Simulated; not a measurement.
**B on Cu(110): change of the work function**

Wanted: Δφ(θ) for B/Cu(110), starting from the hollow site.

Calculated with an electronic-structure code; plane-wave DFT, PBE, built-in PAW.

## (1) The starting structure

The cell holds 4 atoms: 4 Cu. Its edges and angles: a = 3.610 Å, b = 2.553 Å, c = 21.829 Å, α = 90.0°, β = 90.0°, γ = 90.0°. Vacuum lies along c.

## (2) The clean slab

The bare slab comes first, as the zero from which every change is counted. The two lowest layers are held at bulk places and the upper ones relax. The dipole correction removes the false field that a one-sided slab makes across the periodic vacuum, so each face gets a flat vacuum level of its own.

The input, input.yaml:

```yaml
crystal:
  lattice:
    - [3.61, 0.0, 0.0]
    - [0.0, 2.5526554801, 0.0]
    - [0.0, 0.0, 21.8289832201]
  atoms:
    - { symbol: Cu, position: [0.5, 0.5, 0.412295887] }
    - { symbol: Cu, position: [0.0, 0.0, 0.4707652957] }
    - { symbol: Cu, position: [0.5, 0.5, 0.5292347043] }
    - { symbol: Cu, position: [0.0, 0.0, 0.587704113] }
kpoints:
  mp_grid: { grid: [12, 12, 1] }
hamiltonian:
  xc: pbe
scf:
  occupations: { method: fermi_dirac, width: 0.1 }
  convergence: { dr2_threshold: 1.0e-08 }
efield:
  axis: 3
  dipole_correction: true
  ramp_position: 0.97
  ramp_width: 0.06
relax:
  f_tol: 0.02
  max_steps: 60
  constraints: [{ sites: [0, 1] }]
output:
  write_potential: true
  write_density: true
  volumetric_format: npy
```

The run is started by

```
$ dft run input.yaml --threads 4 --pin off --max-ram 16384MiB --backend cpu --events-out ev --progress --plain --runs-dir out
```

Numbers of over 12 decimals in the logs are rounded to 6 here.

The log of the run:

```text
Engine: dft, aarch64-unknown-linux-gnu
Pseudopotentials: kind: paw
Pseudopotential: Cu, paw, valence charge 19, recommended cutoff 420 eV (normal), Cu.paw
Functional definition: PBE
  parameter kappa = 0.804
  parameter beta = 0.066725
  exchange = pbe_x(kappa = kappa, mu = beta*pi^2/3)
  correlation = pbe_c(beta = beta)
Crystal: 4 atoms, lattice volume = 201.156 Å³
Basis set: ecut = 420 eV, 3941 PW (Γ), exchange–correlation on 50×36×300 points (8 copies of the dense FFT grid, shifted against one another)
Bands: 46, of which v1, the nominal top of the filled ones, is band 38 counted from 1 (37 counted from 0)
Symmetry: 4 space group operations
k-points: 49 of 144
Non-local potential: Cu, projectors of the file, l = 0: 3, l = 1: 2, l = 2: 3, l = 3: 1
PAW form: soft (Blöchl's): semilocal exchange-correlation on the pseudo side does not see the compensation charge
PAW one-centre angular grid: Cu, 590 points (default); XC on 64 Gauss nodes
Initial density: superposition of atomic densities (neutral atoms: chi_scale 0, normalization atom), corrected by the library's trained network
Initial wavefunctions: pseudopotential atomic-orbital guess
Functional: x = pbe(κ = 0.804, μ = 0.219515), c = pbe(β = 0.066725)
SCF iter   1: F=—  HF=-26498.839620 eV  |F-HF|=—  |Δ(HF+E_count)|=         —  Δρ=1.83e-3  dr2=3.89e-2  ethr=1.77e-3  p=0.000 e·Å  D=1.06e-13 V/Å  ΔV_dip=-0.00 eV  dr2_dipole=1.81e-9  V_vac-E_F(+/−)=4.30/4.30 eV  ⟨swp⟩=8.6  Hψ=10023  notcnv=0  defer=21
efield: sawtooth ramp at fractional position 0.9700 (set: `efield.ramp_position`, or a place that a band, a saddle search or an elastic batch's reference lends), width 0.0600; the density the first Hamiltonian is built on has a dipole p = 0.000 e·Å; the dipole correction subtracts the counter field D = 1.06e-13 V/Å, which shifts the + side's vacuum level by -0.00 eV against the − side's; the planar-averaged density in the ramp window peaks in size at 2.8e-6 e/Å³
preconditioner: auto → LDOS  [metal: Δε(μ)=0.026 eV  Ē_g=7.341 eV  σ=0.100 eV  W_gap=0.07  n_scr=38 (ndim 8)  ℏωp=17.4 eV  f_vac=0.693  D(μ)=1.55/eV (n_scr^D=8)  β→1.0]
SCF iter   2: F=—  HF=-26498.849870 eV  |F-HF|=—  |Δ(HF+E_count)|=   1.03e-2  Δρ=4.30e-3  dr2=2.76e-2  ethr=5.11e-5  p=0.000 e·Å  D=3.40e-5 V/Å  ΔV_dip=-0.00 eV  dr2_dipole=5.64e-8  V_vac-E_F(+/−)=4.39/4.39 eV  ⟨swp⟩=2.1  Hψ=4075  notcnv=0  defer=70
SCF iter   3: F=—  HF=-26498.844260 eV  |F-HF|=—  |Δ(HF+E_count)|=   5.61e-3  Δρ=8.28e-4  dr2=2.23e-3  ethr=3.63e-5  p=0.000 e·Å  D=1.32e-5 V/Å  ΔV_dip=-0.00 eV  dr2_dipole=4.16e-9  V_vac-E_F(+/−)=4.39/4.39 eV  ⟨swp⟩=2.1  Hψ=2910  notcnv=0  defer=70
SCF iter   4: F=—  HF=-26498.844465 eV  |F-HF|=—  |Δ(HF+E_count)|=   2.05e-4  Δρ=7.03e-4  dr2=8.80e-4  ethr=2.94e-6  p=0.000 e·Å  D=1.59e-5 V/Å  ΔV_dip=-0.00 eV  dr2_dipole=8.09e-10  V_vac-E_F(+/−)=4.38/4.38 eV  ⟨swp⟩=2.0  Hψ=3327  notcnv=0  defer=70
SCF iter   5: F=—  HF=-26498.844446 eV  |F-HF|=—  |Δ(HF+E_count)|=   1.91e-5  Δρ=3.29e-4  dr2=1.36e-4  ethr=1.16e-6  p=0.000 e·Å  D=8.78e-6 V/Å  ΔV_dip=-0.00 eV  dr2_dipole=4.02e-9  V_vac-E_F(+/−)=4.40/4.40 eV  ⟨swp⟩=2.0  Hψ=3374  notcnv=0  defer=70
SCF iter   6: F=—  HF=-26498.844437 eV  |F-HF|=—  |Δ(HF+E_count)|=   9.29e-6  Δρ=1.60e-4  dr2=3.83e-5  ethr=1.79e-7  p=0.000 e·Å  D=8.06e-6 V/Å  ΔV_dip=-0.00 eV  dr2_dipole=3.90e-10  V_vac-E_F(+/−)=4.40/4.40 eV  ⟨swp⟩=2.0  Hψ=3190  notcnv=0  defer=70
SCF iter   7: F=—  HF=-26498.844451 eV  |F-HF|=—  |Δ(HF+E_count)|=   1.37e-5  Δρ=3.90e-5  dr2=3.52e-6  ethr=5.04e-8  p=0.000 e·Å  D=5.05e-6 V/Å  ΔV_dip=-0.00 eV  dr2_dipole=8.10e-10  V_vac-E_F(+/−)=4.40/4.40 eV  ⟨swp⟩=2.0  Hψ=3148  notcnv=0  defer=70
SCF iter   8: F=—  HF=-26498.844410 eV  |F-HF|=—  |Δ(HF+E_count)|=   4.11e-5  Δρ=2.98e-5  dr2=1.11e-6  ethr=4.63e-9  p=0.000 e·Å  D=4.46e-6 V/Å  ΔV_dip=-0.00 eV  dr2_dipole=1.52e-9  V_vac-E_F(+/−)=4.41/4.41 eV  ⟨swp⟩=2.1  Hψ=3322  notcnv=0  defer=70
SCF iter   9: F=—  HF=-26498.844409 eV  |F-HF|=—  |Δ(HF+E_count)|=   5.06e-7  Δρ=6.35e-6  dr2=4.66e-8  ethr=1.46e-9  p=0.000 e·Å  D=3.61e-8 V/Å  ΔV_dip=-0.00 eV  dr2_dipole=3.83e-10  V_vac-E_F(+/−)=4.41/4.41 eV  ⟨swp⟩=2.0  Hψ=3183  notcnv=0  defer=70
SCF iter  10: F=—  HF=-26498.844410 eV  |F-HF|=—  |Δ(HF+E_count)|=   6.09e-7  Δρ=7.32e-6  dr2=7.28e-8  ethr=1.32e-11  p=0.000 e·Å  D=1.52e-6 V/Å  ΔV_dip=-0.00 eV  dr2_dipole=1.45e-10  V_vac-E_F(+/−)=4.41/4.41 eV  ⟨swp⟩=9.8  Hψ=15612  notcnv=0
SCF iter  11: F=—  HF=-26498.844410 eV  |F-HF|=—  |Δ(HF+E_count)|=   3.21e-8  Δρ=4.38e-6  dr2=2.56e-8  ethr=6.13e-11  p=-0.000 e·Å  D=-3.92e-7 V/Å  ΔV_dip=0.00 eV  dr2_dipole=9.38e-11  V_vac-E_F(+/−)=4.41/4.41 eV  ⟨swp⟩=2.0  Hψ=3419  notcnv=0  defer=61
SCF iter  12: F=-26498.844410 eV  HF=-26498.844410 eV  |F-HF|=4.57e-9  |Δ(HF+E_count)|=   3.61e-8  Δρ=7.69e-7  dr2=8.91e-10  ethr=1.32e-11  p=0.000 e·Å  D=9.59e-8 V/Å  ΔV_dip=-0.00 eV  dr2_dipole=1.50e-12  V_vac-E_F(+/−)=4.41/4.41 eV  ⟨swp⟩=8.8  Hψ=13776  notcnv=0
SCF 1 converged in 12 iterations: F = -26498.844410 eV  dr2 = 8.91e-10
  greatest PAW one-centre occupation: 1.000 electrons in one spin orbital (limit 2), on the Cu atom at site 0 (counted from 0), in its partial waves of l = 0
relax step   1: F+E_penalty+E_count = -26498.84440968 eV  Δ(F+E_penalty+E_count) = +0.000e0 eV  max|allowed force component| = 4.337e-1 eV/Å  Δτ_max = 0.0000 Å  (12 SCF iters, accepted)
Initial density: handed on by an earlier stage of this run
Initial wavefunctions: those handed on with the density
iter 1 solved again at ethr=2.74e-6 eV; its pass at ethr=3.10e-3 eV (dr2=2.08e-3 eV) is discarded
SCF iter   1: F=—  HF=-26498.856507 eV  |F-HF|=—  |Δ(HF+E_count)|=         —  Δρ=1.47e-3  dr2=2.03e-3  ethr=2.74e-6  p=0.000 e·Å  D=2.87e-7 V/Å  ΔV_dip=-0.00 eV  dr2_dipole=7.89e-6  V_vac-E_F(+/−)=4.41/4.41 eV  ⟨swp⟩=2.4  Hψ=7328  notcnv=0  defer=69
efield: sawtooth ramp at fractional position 0.9700 (set: `efield.ramp_position`, or a place that a band, a saddle search or an elastic batch's reference lends), width 0.0600; the density the first Hamiltonian is built on has a dipole p = 0.000 e·Å; the dipole correction subtracts the counter field D = 2.87e-7 V/Å, which shifts the + side's vacuum level by -0.00 eV against the − side's; the planar-averaged density in the ramp window peaks in size at 3.4e-6 e/Å³
preconditioner: auto → LDOS  [metal: Δε(μ)=0.060 eV  Ē_g=7.457 eV  σ=0.100 eV  W_gap=0.15  n_scr=38 (ndim 8)  ℏωp=17.4 eV  f_vac=0.692  D(μ)=1.63/eV (n_scr^D=8)  β→1.0]
[...]
SCF iter   6: F=—  HF=-26498.855709 eV  |F-HF|=—  |Δ(HF+E_count)|=   6.74e-7  Δρ=1.18e-5  dr2=4.45e-7  ethr=1.14e-8  p=-0.000 e·Å  D=-4.32e-5 V/Å  ΔV_dip=0.00 eV  dr2_dipole=9.52e-8  V_vac-E_F(+/−)=4.42/4.41 eV  ⟨swp⟩=2.0  Hψ=3175  notcnv=0  defer=69
SCF iter   7: F=—  HF=-26498.855710 eV  |F-HF|=—  |Δ(HF+E_count)|=   8.10e-7  Δρ=1.42e-5  dr2=2.37e-7  ethr=5.86e-10  p=-0.000 e·Å  D=-2.57e-5 V/Å  ΔV_dip=0.00 eV  dr2_dipole=4.48e-10  V_vac-E_F(+/−)=4.41/4.41 eV  ⟨swp⟩=3.6  Hψ=4531  notcnv=0  defer=69
SCF iter   8: F=—  HF=-26498.855710 eV  |F-HF|=—  |Δ(HF+E_count)|=   6.54e-8  Δρ=3.90e-6  dr2=2.56e-8  ethr=3.11e-10  p=-0.000 e·Å  D=-1.95e-5 V/Å  ΔV_dip=0.00 eV  dr2_dipole=2.48e-11  V_vac-E_F(+/−)=4.41/4.41 eV  ⟨swp⟩=2.0  Hψ=3159  notcnv=0  defer=69
SCF iter   9: F=-26498.855710 eV  HF=-26498.855710 eV  |F-HF|=7.00e-9  |Δ(HF+E_count)|=   5.23e-8  Δρ=1.91e-6  dr2=7.75e-9  ethr=1.32e-11  p=-0.000 e·Å  D=-1.52e-5 V/Å  ΔV_dip=0.00 eV  dr2_dipole=1.50e-10  V_vac-E_F(+/−)=4.41/4.41 eV  ⟨swp⟩=9.0  Hψ=14755  notcnv=0
SCF 2 converged in 9 iterations: F = -26498.855710 eV  dr2 = 7.75e-9
relax step   2: F+E_penalty+E_count = -26498.85571010 eV  Δ(F+E_penalty+E_count) = -1.130e-2 eV  max|allowed force component| = 3.031e-1 eV/Å  Δτ_max = 0.0205 Å  (9 SCF iters, accepted)
SCF iter   1: F=—  HF=-26498.870325 eV  |F-HF|=—  |Δ(HF+E_count)|=         —  Δρ=3.28e-3  dr2=1.04e-2  ethr=1.38e-4  p=-0.000 e·Å  D=-1.53e-5 V/Å  ΔV_dip=0.00 eV  dr2_dipole=6.45e-5  V_vac-E_F(+/−)=4.42/4.42 eV  ⟨swp⟩=4.6  Hψ=5913  notcnv=0  defer=69
efield: sawtooth ramp at fractional position 0.9700 (set: `efield.ramp_position`, or a place that a band, a saddle search or an elastic batch's reference lends), width 0.0600; the density the first Hamiltonian is built on has a dipole p = -0.000 e·Å; the dipole correction subtracts the counter field D = -1.53e-5 V/Å, which shifts the + side's vacuum level by +0.00 eV against the − side's; the planar-averaged density in the ramp window peaks in size at 5.0e-6 e/Å³
preconditioner: auto → LDOS  [metal: Δε(μ)=0.062 eV  Ē_g=7.466 eV  σ=0.100 eV  W_gap=0.15  n_scr=38 (ndim 8)  ℏωp=17.4 eV  f_vac=0.693  D(μ)=1.60/eV (n_scr^D=8)  β→1.0]
SCF iter   2: F=—  HF=-26498.867857 eV  |F-HF|=—  |Δ(HF+E_count)|=   2.47e-3  Δρ=2.53e-3  dr2=9.92e-3  ethr=1.36e-5  p=-0.001 e·Å  D=-6.25e-4 V/Å  ΔV_dip=0.01 eV  dr2_dipole=2.97e-4  V_vac-E_F(+/−)=4.46/4.44 eV  ⟨swp⟩=2.0  Hψ=4766  notcnv=0  defer=67
SCF iter   3: F=—  HF=-26498.868105 eV  |F-HF|=—  |Δ(HF+E_count)|=   2.49e-4  Δρ=2.95e-3  dr2=1.06e-2  ethr=1.31e-5  p=0.001 e·Å  D=4.83e-4 V/Å  ΔV_dip=-0.01 eV  dr2_dipole=3.94e-5  V_vac-E_F(+/−)=4.42/4.43 eV  ⟨swp⟩=2.0  Hψ=4201  notcnv=0  defer=67
SCF iter   4: F=—  HF=-26498.866901 eV  |F-HF|=—  |Δ(HF+E_count)|=   1.20e-3  Δρ=1.88e-3  dr2=4.37e-3  ethr=1.31e-5  p=0.000 e·Å  D=2.41e-4 V/Å  ΔV_dip=-0.01 eV  dr2_dipole=1.68e-5  V_vac-E_F(+/−)=4.42/4.43 eV  ⟨swp⟩=1.0  Hψ=2189  notcnv=0  defer=67
SCF iter   5: F=—  HF=-26498.866139 eV  |F-HF|=—  |Δ(HF+E_count)|=   7.61e-4  Δρ=4.79e-4  dr2=2.67e-4  ethr=5.75e-6  p=-0.000 e·Å  D=-1.94e-4 V/Å  ΔV_dip=0.00 eV  dr2_dipole=4.24e-7  V_vac-E_F(+/−)=4.43/4.43 eV  ⟨swp⟩=2.0  Hψ=3232  notcnv=0  defer=67
SCF iter   6: F=—  HF=-26498.866075 eV  |F-HF|=—  |Δ(HF+E_count)|=   6.42e-5  Δρ=6.53e-5  dr2=7.23e-6  ethr=3.51e-7  p=-0.000 e·Å  D=-2.68e-4 V/Å  ΔV_dip=0.01 eV  dr2_dipole=2.93e-7  V_vac-E_F(+/−)=4.43/4.43 eV  ⟨swp⟩=2.0  Hψ=3246  notcnv=0  defer=67
SCF iter   7: F=—  HF=-26498.866019 eV  |F-HF|=—  |Δ(HF+E_count)|=   5.56e-5  Δρ=3.49e-5  dr2=2.80e-6  ethr=9.52e-9  p=-0.000 e·Å  D=-3.00e-4 V/Å  ΔV_dip=0.01 eV  dr2_dipole=3.05e-7  V_vac-E_F(+/−)=4.43/4.43 eV  ⟨swp⟩=2.0  Hψ=3994  notcnv=0  defer=67
SCF iter   8: F=—  HF=-26498.866020 eV  |F-HF|=—  |Δ(HF+E_count)|=   3.36e-7  Δρ=3.28e-5  dr2=1.56e-6  ethr=3.69e-9  p=-0.000 e·Å  D=-3.00e-4 V/Å  ΔV_dip=0.01 eV  dr2_dipole=7.27e-8  V_vac-E_F(+/−)=4.43/4.43 eV  ⟨swp⟩=2.0  Hψ=3106  notcnv=0  defer=67
SCF iter   9: F=—  HF=-26498.866020 eV  |F-HF|=—  |Δ(HF+E_count)|=   3.69e-8  Δρ=5.54e-6  dr2=1.37e-7  ethr=2.06e-9  p=-0.000 e·Å  D=-3.03e-4 V/Å  ΔV_dip=0.01 eV  dr2_dipole=2.28e-8  V_vac-E_F(+/−)=4.43/4.43 eV  ⟨swp⟩=2.0  Hψ=3035  notcnv=0  defer=67
SCF iter  10: F=-26498.866020 eV  HF=-26498.866020 eV  |F-HF|=6.27e-8  |Δ(HF+E_count)|=   1.36e-7  Δρ=1.68e-6  dr2=5.92e-9  ethr=1.32e-11  p=-0.000 e·Å  D=-3.04e-4 V/Å  ΔV_dip=0.01 eV  dr2_dipole=2.60e-10  V_vac-E_F(+/−)=4.43/4.43 eV  ⟨swp⟩=7.9  Hψ=15803  notcnv=0
SCF 3 converged in 10 iterations: F = -26498.866020 eV  dr2 = 5.92e-9
relax step   3: F+E_penalty+E_count = -26498.86601991 eV  Δ(F+E_penalty+E_count) = -1.031e-2 eV  max|allowed force component| = 6.178e-3 eV/Å  Δτ_max = 0.0556 Å  (10 SCF iters, accepted)
NSCF: frozen V_eff on 49 k-points
the search or the solves at the SCF's close seem to have found levels that the self-consistency loop had missed (the run counts 1). By its estimate they hold under 1e-12 electrons; where the run keeps them, the occupations were computed again with them
WARN: The input density's exchange-correlation potential varies sharply where the density is thin. Do not read a vacuum level from v_tot or v_xc, or from such a field of the output density. On a cell that repeats whose density bears no net charge and no dipole along the vacuum's axis use v_es (v_loc + v_h of the components); under efield.dipole_correction with no amplitude use v_es + v_field, which holds any external [...]
SCF converged after 10 iterations
Free energy (F): -26498.866020 eV
Harris-Foulkes:  -26498.866020 eV  (|F-HF|=6.27e-8)
Internal energy: -26498.813342 eV  (E = F + TS)
E sigma→0 (E₀):  -26498.839681 eV
Entropy (-TS):   -0.052678 eV (-13.170 meV/atom)
Fermi energy:    0.599702 eV
Dipole field:    D = -0.000325 V/Å  (p = -0.000362 e·Å, saw-weighted, corrected)
Work function:   Φ+ = 4.4340 eV   Φ− = 4.4269 eV
Levels:          The Fermi level and band energies are counted from a zero that moves with the ramp; work functions are not
--- Per-component energies (eV) ---
  E_band       = -2645.086871
  E_kinetic    = 1197.356169
  E_local      = -139158.538289  (includes V_loc(G=0)·N_el)
  E_nonlocal   = 1570.109886
  E_hartree    = 68014.072616
  E_xc         = -353.452587
  E_vxc        = -455.672866  (∫ρ·V_xc dr)
  E_paw        = -6661.783575  (= ΣΔE_a)
  E_vpaw       = -1826.478682  (= ΣTr[D̂ρ^β])
  E_aug_tail   = 0.001113  (compensation charges beyond the density's cutoff)
  E_efield     = 0.000000  (sawtooth field / dipole correction)
  E_vefield    = 0.000260  (∫n·V_field dr)
  E_ewald      = 48893.421326
  E_smearing   = -0.052678  (= −TS)
  E_closure    = 0.000000  (closes the sum)
  Σ components = -26498.866020   (vs F -26498.866020, Δ=0.00e0)
--- Forces (eV/Å), atoms counted from 1 ---
  atom   1  Cu     0.00000000     0.00000000     0.39489467
  atom   2  Cu     0.00000000     0.00000000    -0.39547061
  atom   3  Cu     0.00000000     0.00000000     0.00617840
  atom   4  Cu     0.00000000     0.00000000    -0.00556464
  max |Σ_I F_I| component: 3.78e-5 eV/Å
--- Band table (eV; the first three rows and the last of 49) ---
  k-point 0: bands = [... 34 lower, -1.1118, -0.9747, -0.9585, -0.7847, -0.0266, 2.7061, 3.7012, 4.5938, ... 4 higher]
  k-point 1: bands = [... 34 lower, -1.0342, -1.0075, -0.8924, -0.8681, 0.1231, 2.8767, 4.0118, 4.7516, ... 4 higher]
  k-point 2: bands = [... 34 lower, -1.0976, -1.0026, -0.9500, -0.8175, 0.5503, 3.3665, 4.8493, 5.2218, ... 4 higher]
  k-point 48: bands = [... 34 lower, -0.8274, -0.7855, 1.2466, 1.2826, 4.3491, 4.4451, 4.8089, 4.8495, ... 4 higher]
--- Relaxed structure (3 steps of the walk, 3 accepted, 0 SCFs on fresh bases) ---
  F+E_penalty+E_count = -26498.86601991 eV   max|allowed force component| = 6.178e-3 eV/Å
  atoms:
    - { symbol: Cu, position: [0.5, 0.5, 0.412296] }
    - { symbol: Cu, position: [0.0, 0.0, 0.4707652957] }
    - { symbol: Cu, position: [0.5, 0.5, 0.532718] }
    - { symbol: Cu, position: [0.0, 0.0, 0.586149] }
```

Wall time 38 s (4 threads of Arm Neoverse V1, shared host); peak memory 0.68 GiB.

The steps of the relaxation:

```tsv
step	energy less that of the first step (eV)	largest force component (eV/Å)
1	0.0000	0.4337
2	-0.0113	0.3031
3	-0.0216	0.0062
```

The run keeps the 4 symmetry operations that it works with, so distortions that break them were not tested.

The atoms that moved most (Å):

```tsv
atom	dx	dy	dz	length
Cu3	0.000	0.000	0.076	0.076
Cu4	0.000	0.000	-0.034	0.034
```

The relaxed structure:

```cif
data_structure
_symmetry_space_group_name_H-M 'P 1'
_symmetry_Int_Tables_number 1
_cell_length_a 3.6100
_cell_length_b 2.5527
_cell_length_c 21.8290
_cell_angle_alpha 90.000
_cell_angle_beta 90.000
_cell_angle_gamma 90.000
_cell_volume 201.16
loop_
_atom_site_label
_atom_site_type_symbol
_atom_site_fract_x
_atom_site_fract_y
_atom_site_fract_z
_atom_site_occupancy
Cu1 Cu 0.50000 0.50000 0.41230 1
Cu2 Cu 0.00000 0.00000 0.47077 1
Cu3 Cu 0.50000 0.50000 0.53272 1
Cu4 Cu 0.00000 0.00000 0.58615 1
```

Numbers from this step:

- energy at zero smearing: -26498.8397 eV
- work function, upper face: 4.434 eV
- dipole along the normal: -3.62e-4 e·Å

Running mean over 1.276 Å of the planar mean; the ramp of the sawtooth is left out. Electron's electrostatic potential energy less the Fermi level against z:

z (Å), electron's electrostatic potential energy less the Fermi level (eV) and a bar from the least value:
```
      3.0       4.43 ##############################
      3.5       4.43 ##############################
      4.0       4.43 ##############################
      4.5       4.43 ##############################
      5.0       4.43 ##############################
      5.5       4.42 ##############################
      6.0       4.40 ##############################
      6.5       4.35 ##############################
      7.0       4.17 #############################
      7.5       3.53 ############################
      8.0       0.97 #######################
      8.5      -3.83 ############
      9.0      -7.52 #####
      9.5      -8.51 ##
     10.0      -8.65 ##
     10.5      -8.34 ###
     11.0      -8.19 ###
     11.5      -8.78 ##
     12.0      -9.65 
     12.5      -9.29 #
     13.0      -6.67 ######
     13.5      -1.85 #################
     14.0       2.39 ##########################
     14.5       3.90 #############################
     15.0       4.28 ##############################
     15.5       4.39 ##############################
     16.0       4.42 ##############################
     16.5       4.43 ##############################
     17.0       4.43 ##############################
     17.5       4.43 ##############################
     18.0       4.43 ##############################
     18.5       4.43 ##############################
```

The relaxation took 3 steps and lowered the energy by 0.022 eV; the largest force on the free atoms ends at 0.0062 eV/Å.

The work function of the upper face is 4.43 eV.

[end of part 1 of 4]

[Logs are printed without paths, hosts, clocks, repeated set-up lines and the standing remarks that a program may print on its own settings, such as how far it seeks lower states.]

[Hosts, paths, dates, database ids (printed as entryN), source tags and the programs' standing remarks are cut or masked in the printed files.]

[Maps of the electrostatic potential energy from the program leave out the sawtooth potential of an applied field or a dipole correction, so their vacuum need not be flat; planar profiles and work functions include it.]
